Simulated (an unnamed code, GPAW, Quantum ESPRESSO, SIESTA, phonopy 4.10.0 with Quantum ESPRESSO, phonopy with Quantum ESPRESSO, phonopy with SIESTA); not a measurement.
**CsHPbBr2 (P4/mmm): frozen phonons in the unit cell**

Aim: the zone-centre modes of CsHPbBr2 (P4/mmm) from the forces on displaced atoms, in more than one program.

Main program and level: Quantum ESPRESSO 7.5; DFT LDA, scalar-relativistic, plane waves, JTH PAW pseudopotentials (first level).

The structure was built from a prototype and need not be the compound's stable phase.

## 1. The structure

The structure is tetragonal, space group P4/mmm (No. 123). Conventional cell: a = 5.749 Å, b = 5.749 Å, c = 5.749 Å, α = 90.00°, β = 90.00°, γ = 90.00°. Cs has 8 Br at 4.07 Å and 4 H at 4.07 Å nearest. Pb has 4 Br at 2.87 Å and 2 H at 2.87 Å nearest. Nearest to Br lie 2 Pb at 2.87 Å and 4 H at 4.07 Å and 4 Cs at 4.07 Å. Nearest to H lie 2 Pb at 2.87 Å. Farther neighbours and most contacts between anions are not listed.

## 2. A first look

A cheap run with smearing and empty bands tells whether the crystal has a gap, which sets the smearing width and the k meshes later on.

This step: DFT LDA, scalar-relativistic, plane waves, PAW; PAW set soft_1 (unnamed code).

Contents of input.yaml:

```yaml
crystal:
  lattice:
    - [5.74886667, 0.0, 0.0]
    - [0.0, 5.74886667, 0.0]
    - [0.0, 0.0, 5.74886667]
  atoms:
    - { symbol: Cs, position: [0.0, 0.0, 0.0] }
    - { symbol: Pb, position: [0.5, 0.5, 0.5] }
    - { symbol: Br, position: [0.5, 0.0, 0.5] }
    - { symbol: Br, position: [0.0, 0.5, 0.5] }
    - { symbol: H, position: [0.5, 0.5, 0.0] }
kpoints:
  mp_grid: { grid: [4, 4, 4] }
hamiltonian:
  xc: lda
  pseudopotentials: { kind: paw, paw: { folder: soft_1 }, xc_functional: pbe }
scf:
  occupations: { method: gaussian, width: 0.1 }
output:
  forces: true
  stress: true
  eigenvalues: true
```

Command:

```
$ dft run input.yaml --threads 4 --pin off --max-ram 9216MiB --backend cpu --events-out ev --progress --plain --runs-dir out
```

Numbers of over 12 decimals in the logs are rounded to 6 here.

The log of the run:

```text
Engine: dft, aarch64-unknown-linux-gnu
Pseudopotentials: kind: paw
Pseudopotential: Cs, paw, valence charge 9, recommended cutoff 420 eV (normal), soft_1/Cs.paw
Pseudopotential: Pb, paw, valence charge 14, recommended cutoff 420 eV (normal), soft_1/Pb.paw
Pseudopotential: Br, paw, valence charge 7, recommended cutoff 420 eV (normal), soft_1/Br.paw
Pseudopotential: H, paw, valence charge 1, recommended cutoff 420 eV (normal), soft_1/H.paw
Functional definition: SPW92
  exchange = slater_x
  correlation = pw_c
Crystal: 5 atoms, lattice volume = 189.997 Å³
Basis set: ecut = 420 eV, 3743 PW (Γ)
Bands: 24, of which v1, the nominal top of the filled ones, is band 19 counted from 1 (18 counted from 0)
Symmetry: 16 space group operations
Space group: P4/mmm (ITA 123), of the structure as read, at distance tolerance 5.7e-5 Å
k-points: 18 of 64
[...]
--- Forces (eV/Å), atoms counted from 1 ---
  atom   1  Cs    -0.00000000    -0.00000000     0.00000000
  atom   2  Pb    -0.00000000    -0.00000000     0.00000000
  atom   3  Br     0.00000000    -0.00000000     0.00000000
  atom   4  Br     0.00000000    -0.00000000     0.00000000
  atom   5  H      0.00000000     0.00000000     0.00000000
  max |Σ_I F_I| component: 7.69e-30 eV/Å
--- Stress (GPa, compression-positive) ---
        0.261967       0.000000       0.000000
        0.000000       0.261967       0.000000
        0.000000       0.000000      -5.031524
  P = ⅓ Tr σ = -1.5025 GPa (-15.025 kbar)
--- Band table (eV; the first three rows and the last of 18) ---
  k-point 0: bands = [... 15 lower, 0.5677, 0.6308, 0.6308, 2.7016, 5.1539, 6.0074, 7.0668, 7.3631, ... 1 higher]
  k-point 1: bands = [... 15 lower, 0.4944, 0.5940, 0.5940, 2.4286, 6.0071, 6.7061, 7.5524, 7.8019, ... 1 higher]
  k-point 2: bands = [... 15 lower, 0.4248, 0.5589, 0.5589, 2.2005, 7.4150, 7.6327, 8.1974, 8.2141, ... 1 higher]
  k-point 17: bands = [... 15 lower, 0.5346, 1.1080, 1.2875, 2.3933, 4.5618, 4.5618, 6.8121, 7.4195, ... 1 higher]
[key lines of the parts left out:]
SCF converged after 8 iterations
Free energy (F): -22515.524543 eV
Fermi energy:    3.522970 eV
```

Wall time 1.7 s (4 threads of Arm Neoverse V1, shared host); peak memory 0.49 GiB; 6 s of CPU time.

Numbers from this step:

```
pressure          : -1.503 GPa
volume per atom   : 38.00 Å³
gap on the k-mesh : 0.6884 eV
```

A gap of 0.69 eV opens on this mesh, so the crystal is taken as an insulator; the start stands at -1.5 GPa.

## 3. The level's own cell, Quantum ESPRESSO LDA

A level has its own equilibrium cell, which is sought here; levels that aren't relaxed below take the first one's cell. Plane waves with JTH PAW potentials: the basis doesn't move with the atoms and converges with the cutoff.

This step: DFT LDA, scalar-relativistic, plane waves, JTH PAW pseudopotentials (Quantum ESPRESSO 7.5).

Contents of relax.py:

```python
import os
import numpy as np
from ase.io import read, write
from ase.calculators.espresso import Espresso, EspressoProfile
from ase.constraints import FixSymmetry
from ase.optimize import BFGS
from ase.filters import FrechetCellFilter

def calculator(label):
    return Espresso(profile=EspressoProfile(command='mpirun -n 4 pw.x -nk 4', pseudo_dir=os.path.abspath('pseudo')), directory=label,
                    pseudopotentials={'Cs': 'Cs.upf', 'Pb': 'Pb.upf', 'Br': 'Br.upf', 'H': 'H.upf'}, kpts=(4, 4, 4),
                    input_data=dict(ecutwfc=54.0, ecutrho=270.0, occupations='smearing', smearing='gaussian', degauss=0.002, conv_thr=1e-10,
                                    mixing_beta=0.7, electron_maxstep=200, tprnfor=True, tstress=True, disk_io='none'))

atoms = read('POSCAR')
atoms.set_constraint(FixSymmetry(atoms, symprec=1e-3))
atoms.calc = calculator('relax')
opt = BFGS(FrechetCellFilter(atoms), trajectory='relax.traj')
if not opt.run(fmax=0.002, steps=80):
    raise RuntimeError('relaxation not converged')
print('cell', atoms.cell.cellpar().round(4), 'volume per atom', round(atoms.get_volume() / len(atoms), 4))
```

Contents of POSCAR:

```
Cs Pb Br H 
 1.0000000000000000
     5.7488666700000000    0.0000000000000000    0.0000000000000000
     0.0000000000000000    5.7488666700000000    0.0000000000000000
     0.0000000000000000    0.0000000000000000    5.7488666700000000
 Cs  Pb  Br  H  
   1   1   2   1
Direct
  0.0000000000000000  0.0000000000000000  0.0000000000000000
  0.5000000000000000  0.5000000000000000  0.5000000000000000
  0.5000000000000000  0.0000000000000000  0.5000000000000000
  0.0000000000000000  0.5000000000000000  0.5000000000000000
  0.5000000000000000  0.5000000000000000  0.0000000000000000
```

Command:

```
$ python relax.py
```

The log of the run:

```text
[banners, grids, parts of the stress and lines that vanish by symmetry left out]
[clock times left out]
Step          Energy          fmax
BFGS:    0   -22428.139911        1.218758
BFGS:    1   -22428.160617        1.213984
BFGS:    2   -22428.391834        1.140181
BFGS:    3   -22428.604464        1.025109
[...]
BFGS:   11   -22429.095364        0.006910
BFGS:   12   -22429.095540        0.000756
cell [ 5.8756  5.8756  4.4173 90.     90.     90.    ] volume per atom 30.4996
```

The steps of the relaxation:

| step | energy less that of the first step (eV) | volume (Å³) |
| --- | --- | --- |
| 1 | 0.0000 | 190.00 |
| 2 | -0.0207 | 189.38 |
| 3 | -0.2519 | 182.43 |
| 4 | -0.4646 | 175.75 |
| 5 | -0.6499 | 169.35 |
| 6 | -0.7978 | 163.21 |
| 7 | -0.8969 | 157.36 |
| 8 | -0.9400 | 151.82 |
| 9 | -0.9434 | 149.88 |
| 10 | -0.9439 | 149.11 |
| 11 | -0.9457 | 149.45 |
| 12 | -0.9555 | 152.34 |
| 13 | -0.9556 | 152.50 |

| cell as run | before | after | change |
| --- | --- | --- | --- |
| a (Å) | 5.749 | 5.876 | +2.2 % |
| b (Å) | 5.749 | 5.876 | +2.2 % |
| c (Å) | 5.749 | 4.417 | -23.2 % |
| volume (Å³/atom) | 38.00 | 30.50 | -19.7 % |

The relaxed structure:

```xyz
5
Lattice="5.8756 0.0000 0.0000 0.0000 5.8756 0.0000 0.0000 0.0000 4.4173" Properties=species:S:1:pos:R:3 pbc="T T T"
Cs    0.0000    0.0000    0.0000
Pb    2.9378    2.9378    2.2087
Br    2.9378    0.0000    2.2087
Br    0.0000    2.9378    2.2087
H     2.9378    2.9378    0.0000
```

Numbers from this step:

```
volume per atom : 30.50 Å³
```

The cutoff is raised for this step, since the stress converges more slowly than the forces and a low one would shrink the cell.

## 4. Forces on displaced atoms, Quantum ESPRESSO LDA (own cell)

At the zone centre all cells move alike, so single atoms of the unit cell are moved, by 0.02 Å along the few directions that symmetry leaves unlike.

Contents of forces.py:

```python
import os
import numpy as np
from ase.io import read, write
from ase.calculators.espresso import Espresso, EspressoProfile
from glob import glob

def calculator(label):
    return Espresso(profile=EspressoProfile(command='mpirun -n 4 pw.x -nk 4', pseudo_dir=os.path.abspath('pseudo')), directory=label,
                    pseudopotentials={'Cs': 'Cs.upf', 'Pb': 'Pb.upf', 'Br': 'Br.upf', 'H': 'H.upf'}, kpts=(4, 4, 4),
                    input_data=dict(ecutwfc=40.0, ecutrho=200.0, occupations='smearing', smearing='gaussian', degauss=0.002, conv_thr=1e-10,
                                    mixing_beta=0.7, electron_maxstep=200, tprnfor=True, tstress=False, disk_io='none'))

forces = []
for name in sorted(glob('POSCAR-*')):
    atoms = read(name, format='vasp')
    atoms.calc = calculator(name.replace('POSCAR', 'disp'))
    forces.append(atoms.get_forces())
    print(name, 'energy', round(atoms.get_potential_energy(), 6), 'eV  largest force', round(float(abs(forces[-1]).max()), 5), 'eV/A', flush=True)
np.save('forces.npy', np.array(forces))
```

Contents of POSCAR:

```
Cs Pb Br H 
 1.0000000000000000
     5.8755955000000011    0.0000000000000000    0.0000000000000000
     0.0000000000000000    5.8755955000000011    0.0000000000000000
     0.0000000000000000    0.0000000000000000    4.4173324999999997
 Cs  Pb  Br  H  
   1   1   2   1
Direct
  0.0000000000000000  0.0000000000000000  0.0000000000000000
  0.5000000000000000  0.5000000000000000  0.5000000000000000
  0.5000000000000000  0.0000000000000000  0.5000000000000000
  0.0000000000000000  0.5000000000000000  0.5000000000000000
  0.5000000000000000  0.5000000000000000  0.0000000000000000
```

Contents of displace.py:

```python
import phonopy
from phonopy.interface.calculator import read_crystal_structure, write_supercells_with_displacements

cell, info = read_crystal_structure('POSCAR', interface_mode='vasp')
ph = phonopy.Phonopy(cell, supercell_matrix=[1, 1, 1], primitive_matrix='P')
ph.generate_displacements(distance=0.02)
write_supercells_with_displacements('vasp', ph.supercell, ph.supercells_with_displacements)
ph.save('phonopy_disp.yaml')
print(len(ph.supercells_with_displacements), 'displaced supercells of', len(ph.supercell), 'atoms')
```

Command:

```
$ python displace.py
$ python forces.py
```

The log of the run:

```text
POSCAR-001 energy -22429.021822 eV  largest force 0.01447 eV/A
POSCAR-002 energy -22429.022083 eV  largest force 0.05241 eV/A
POSCAR-003 energy -22429.021755 eV  largest force 0.04112 eV/A
POSCAR-004 energy -22429.022792 eV  largest force 0.06066 eV/A
```

The largest force components lie between 0.014 and 0.061 eV/Å. The forces are taken at 40 Ry, well under the cutoff of the relaxation, so they carry a larger basis error.

## 5. From forces to phonons, Quantum ESPRESSO LDA (own cell)

Forces over shifts give the constants, symmetry fills in the rest, and the drift of the forces is removed so that the acoustic modes vanish at Γ.

Contents of phonons.py:

```python
import numpy as np
import phonopy

ph = phonopy.load('phonopy_disp.yaml', produce_fc=False, is_nac=False)
f = np.load('forces.npy')
ph.forces = f - f.mean(axis=1, keepdims=True)
ph.produce_force_constants()
ph.symmetrize_force_constants()
ph.run_qpoints([[0, 0, 0]])
print('THz', np.round(ph.qpoints.frequencies[0], 3))
ph.set_irreps([0, 0, 0], degeneracy_tolerance=0.05)
ph.show_irreps()
```

Command:

```
$ python phonons.py
```

The log of the run:

```text
THz [-30.582 -30.582 -29.787  -0.      0.      0.      0.894   0.894   1.161
   1.458   1.96    2.031   2.031   3.35    3.35 ]

-------------------------------
  Irreducible representations
-------------------------------
q-point: [0. 0. 0.]
Point group: 4/mmm
Point group at q-point: 4/mmm

Original rotation matrices:

     1         2         3         4         5         6
 --------  --------  --------  --------  --------  --------
  1  0  0  -1  0  0   0 -1  0   0  1  0  -1  0  0   1  0  0
  0  1  0   0 -1  0   1  0  0  -1  0  0   0 -1  0   0  1  0
  0  0  1   0  0 -1   0  0  1   0  0 -1   0  0  1   0  0 -1

     7         8         9        10        11        12
 --------  --------  --------  --------  --------  --------
  0  1  0   0 -1  0   1  0  0  -1  0  0   0 -1  0   0  1  0
 -1  0  0   1  0  0   0 -1  0   0  1  0  -1  0  0   1  0  0
  0  0  1   0  0 -1   0  0 -1   0  0  1   0  0 -1   0  0  1

    13        14        15        16
 --------  --------  --------  --------
 -1  0  0   1  0  0   0  1  0   0 -1  0
  0  1  0   0 -1  0   1  0  0  -1  0  0
  0  0 -1   0  0  1   0  0 -1   0  0  1

Transformation matrix:

 1.000  0.000  0.000
 0.000  1.000  0.000
 0.000  0.000  1.000

Rotation matrices after transformation matrix:

     E         i        C4        S4        C2        sgh
 --------  --------  --------  --------  --------  --------
  1  0  0  -1  0  0   0 -1  0   0  1  0  -1  0  0   1  0  0
  0  1  0   0 -1  0   1  0  0  -1  0  0   0 -1  0   0  1  0
  0  0  1   0  0 -1   0  0  1   0  0 -1   0  0  1   0  0 -1

    C4        S4        C2'       sgv      C2''       sgd
 --------  --------  --------  --------  --------  --------
  0  1  0   0 -1  0   1  0  0  -1  0  0   0 -1  0   0  1  0
 -1  0  0   1  0  0   0 -1  0   0  1  0  -1  0  0   1  0  0
  0  0  1   0  0 -1   0  0 -1   0  0  1   0  0 -1   0  0  1

    C2'       sgv      C2''       sgd
 --------  --------  --------  --------
 -1  0  0   1  0  0   0  1  0   0 -1  0
  0  1  0   0 -1  0   1  0  0  -1  0  0
  0  0 -1   0  0  1   0  0 -1   0  0  1

Character table:

  1 ( -30.582): Eu
    ( 2,   0.0) ( 2, 180.0) ( 0,   0.0) ( 0,   0.0) ( 2, 180.0) ( 2,   0.0)
    ( 0,   0.0) ( 0,   0.0) ( 0,   0.0) ( 0,   0.0) ( 0,   0.0) ( 0,   0.0)
    ( 0,   0.0) ( 0,   0.0) ( 0,   0.0) ( 0,   0.0)

  3 ( -29.787): A2u
    ( 1,   0.0) ( 1, 180.0) ( 1,   0.0) ( 1, 180.0) ( 1,   0.0) ( 1, 180.0)
    ( 1,   0.0) ( 1, 180.0) ( 1, 180.0) ( 1,   0.0) ( 1, 180.0) ( 1,   0.0)
    ( 1, 180.0) ( 1,   0.0) ( 1, 180.0) ( 1,   0.0)

  4 (  -0.000): Not found. Try adjusting tolerance value in IRREPS.
    ( 3,   0.0) ( 3, 180.0) ( 1,   0.0) ( 1, 180.0) ( 1, 180.0) ( 1,   0.0)
    ( 1,   0.0) ( 1, 180.0) ( 1, 180.0) ( 1,   0.0) ( 1, 180.0) ( 1,   0.0)
    ( 1, 180.0) ( 1,   0.0) ( 1, 180.0) ( 1,   0.0)

  7 (   0.894): Eu
    ( 2,   0.0) ( 2, 180.0) ( 0,   0.0) ( 0,   0.0) ( 2, 180.0) ( 2,   0.0)
    ( 0,   0.0) ( 0,   0.0) ( 0,   0.0) ( 0,   0.0) ( 0,   0.0) ( 0,   0.0)
    ( 0,   0.0) ( 0,   0.0) ( 0,   0.0) ( 0,   0.0)

  9 (   1.161): A2u
    ( 1,   0.0) ( 1, 180.0) ( 1,   0.0) ( 1, 180.0) ( 1,   0.0) ( 1, 180.0)
    ( 1,   0.0) ( 1, 180.0) ( 1, 180.0) ( 1,   0.0) ( 1, 180.0) ( 1,   0.0)
    ( 1, 180.0) ( 1,   0.0) ( 1, 180.0) ( 1,   0.0)

 10 (   1.458): B2u
    ( 1,   0.0) ( 1, 180.0) ( 1, 180.0) ( 1,   0.0) ( 1,   0.0) ( 1, 180.0)
    ( 1, 180.0) ( 1,   0.0) ( 1, 180.0) ( 1,   0.0) ( 1,   0.0) ( 1, 180.0)
    ( 1, 180.0) ( 1,   0.0) ( 1,   0.0) ( 1, 180.0)

 11 (   1.960): A2u
    ( 1,   0.0) ( 1, 180.0) ( 1,   0.0) ( 1, 180.0) ( 1,   0.0) ( 1, 180.0)
    ( 1,   0.0) ( 1, 180.0) ( 1, 180.0) ( 1,   0.0) ( 1, 180.0) ( 1,   0.0)
    ( 1, 180.0) ( 1,   0.0) ( 1, 180.0) ( 1,   0.0)

 12 (   2.031): Eu
    ( 2,   0.0) ( 2, 180.0) ( 0,   0.0) ( 0,   0.0) ( 2, 180.0) ( 2,   0.0)
    ( 0,   0.0) ( 0,   0.0) ( 0,   0.0) ( 0,   0.0) ( 0,   0.0) ( 0,   0.0)
    ( 0,   0.0) ( 0,   0.0) ( 0,   0.0) ( 0,   0.0)

 14 (   3.350): Eu
    ( 2,   0.0) ( 2, 180.0) ( 0,   0.0) ( 0,   0.0) ( 2, 180.0) ( 2,   0.0)
    ( 0,   0.0) ( 0,   0.0) ( 0,   0.0) ( 0,   0.0) ( 0,   0.0) ( 0,   0.0)
    ( 0,   0.0) ( 0,   0.0) ( 0,   0.0) ( 0,   0.0)
```

Worked out from the results:

* highest optical zone-centre mode (no LO-TO term): 111.7 cm⁻¹
* lowest optical zone-centre mode: -1020 cm⁻¹

No LO-TO term; unit eigenvectors of the mass-weighted matrix. Modes at Γ, with each element's share of the kinetic energy (negative means imaginary):

| mode | frequency (cm⁻¹) | Cs % | Pb % | Br % | H % |
| --- | --- | --- | --- | --- | --- |
| 1 | -1020.1 | 0 | 0 | 0 | 100 |
| 2 | -1020.1 | 0 | 0 | 0 | 100 |
| 3 | -993.6 | 0 | 1 | 0 | 99 |
| 4 | 0.0 | 27 | 41 | 32 | 0 |
| 5 | 0.0 | 27 | 41 | 32 | 0 |
| 6 | 0.0 | 27 | 41 | 32 | 0 |
| 7 | 29.8 | 39 | 31 | 30 | 0 |
| 8 | 29.8 | 39 | 31 | 30 | 0 |
| 9 | 38.7 | 29 | 57 | 14 | 0 |
| 10 | 48.6 | 0 | 0 | 100 | 0 |
| 11 | 65.4 | 44 | 1 | 54 | 0 |
| 12 | 67.8 | 34 | 0 | 66 | 0 |
| 13 | 67.8 | 34 | 0 | 66 | 0 |
| 14 | 111.7 | 0 | 27 | 72 | 0 |
| 15 | 111.7 | 0 | 27 | 72 | 0 |

Displacements in mode 2 (-1020.1 cm⁻¹), the largest set to 1:
```
Cs1 0.00 0.00 0.00
Pb2 0.00 0.00 0.00
Br3 0.00 0.00 0.00
Br4 0.00 0.00 0.00
H5  1.00 0.00 0.00
```

Displacements in mode 14 (111.7 cm⁻¹), the largest set to 1:
```
Cs1  0.02  0.00  0.00
Pb2 -0.38  0.00  0.00
Br3 -0.04  0.00  0.00
Br4  1.00  0.00  0.00
H5   0.21  0.00  0.00
```

The lowest optical mode at Γ is imaginary, 1020i cm⁻¹.

## 6. Forces on displaced atoms, GPAW LDA dzp

Atomic orbitals (dzp) on a grid make a smaller and less complete basis than plane waves.

This step: DFT LDA, scalar-relativistic, numerical atomic orbitals (dzp), GPAW PAW setups (GPAW 26.7.0).

Contents of forces.py:

```python
import os
import numpy as np
from ase.io import read, write
from gpaw import GPAW, FermiDirac
from glob import glob
from ase.parallel import parprint, world

def calculator(label):
    return GPAW(mode='lcao', basis='dzp', h=0.14, xc='LDA', kpts={'size': (4, 4, 6), 'gamma': True},
                occupations=FermiDirac(0.01), convergence={'density': 1e-7}, maxiter=200, txt=label + '.txt')

forces = []
for name in sorted(glob('POSCAR-*')):
    atoms = read(name, format='vasp')
    atoms.calc = calculator(name.replace('POSCAR', 'disp'))
    forces.append(atoms.get_forces())
    parprint(name, 'energy', round(atoms.get_potential_energy(), 6), 'eV  largest force', round(float(abs(forces[-1]).max()), 5), 'eV/A', flush=True)
if world.rank == 0:
    np.save('forces.npy', np.array(forces))
```

POSCAR is that of step 4.

displace.py is that of step 4.

Command:

```
$ python displace.py
$ mpirun -n 4 gpaw python forces.py
```

The log of the run:

```text
POSCAR-001 energy -16.629513 eV  largest force 0.01214 eV/A
POSCAR-002 energy -16.629177 eV  largest force 0.05769 eV/A
```

The run was cut off at its time limit.

The time allotted to this level ran out, so this level gives no phonons.

## 7. Forces on displaced atoms, SIESTA LDA DZP

Strictly confined atomic orbitals (DZP) keep the basis small; forces then carry an error of the basis and a ripple from the real-space grid.

This step: DFT LDA, numerical atomic orbitals (DZP), PseudoDojo norm-conserving pseudopotentials converted to PSML (SIESTA 5.4.2).

Contents of forces.py:

```python
import os
import numpy as np
from ase.io import read, write
from ase.units import Rydberg
from ase.calculators.siesta import Siesta
from ase.calculators.siesta.parameters import Species
from glob import glob

def calculator(label):
    return Siesta(label='siesta', directory=label, command='mpirun -n 4 siesta < PREFIX.fdf > PREFIX.out', xc='PW92', basis_set='DZP',
                  energy_shift=0.01 * Rydberg, mesh_cutoff=800 * Rydberg, spin='non-polarized', pseudo_path=os.path.abspath('pseudo'), symlink_pseudos=True,
                  species=[Species(symbol=e, basis_set='DZP', pseudopotential=e + '.psml') for e in ['Cs', 'Pb', 'Br', 'H']],
                  fdf_arguments={'kgrid.MonkhorstPack': ['4 0 0 0.0', '0 4 0 0.0', '0 0 6 0.0'], 'SCF.DM.Tolerance': 1e-6, 'MaxSCFIterations': 200, 'SCF.MustConverge': True,
                                 'ElectronicTemperature': '0.01 eV', 'SCF.Mixer.Weight': 0.2, 'SCF.Mixer.History': 8, 'Diag.ParallelOverK': True,
                                 'Grid.CellSampling': ['0.5 0.5 0.0', '0.5 0.0 0.5', '0.0 0.5 0.5']})

forces = []
for name in sorted(glob('POSCAR-*')):
    atoms = read(name, format='vasp')
    atoms.calc = calculator(name.replace('POSCAR', 'disp'))
    forces.append(atoms.get_forces())
    print(name, 'energy', round(atoms.get_potential_energy(), 6), 'eV  largest force', round(float(abs(forces[-1]).max()), 5), 'eV/A', flush=True)
np.save('forces.npy', np.array(forces))
```

POSCAR is that of step 6.

displace.py is that of step 6.

Command:

```
$ python displace.py
$ python forces.py
```

The log of the run:

```text
POSCAR-001 energy -3425.593169 eV  largest force 0.01609 eV/A
POSCAR-002 energy -3425.593122 eV  largest force 0.05598 eV/A
POSCAR-003 energy -3425.593021 eV  largest force 0.04364 eV/A
POSCAR-004 energy -3425.593706 eV  largest force 0.02835 eV/A
```

Worked out from the results:

```yaml
net_force_left_over_by_displaced_cell: 0, 6.00e-5, 6.00e-5, 4.00e-5 eV/Å
```

The largest force components lie between 0.016 and 0.056 eV/Å.

[end of part 1 of 2]

[Host names and launcher messages were left out of these logs when they were recorded.]

[Logs are printed without paths, hosts, clocks, repeated set-up lines and the standing remarks that a program may print on its own settings, such as how far it seeks lower states.]

[Hosts, paths, dates, database ids (printed as entryN), source tags and the programs' standing remarks are cut or masked in the printed files.]
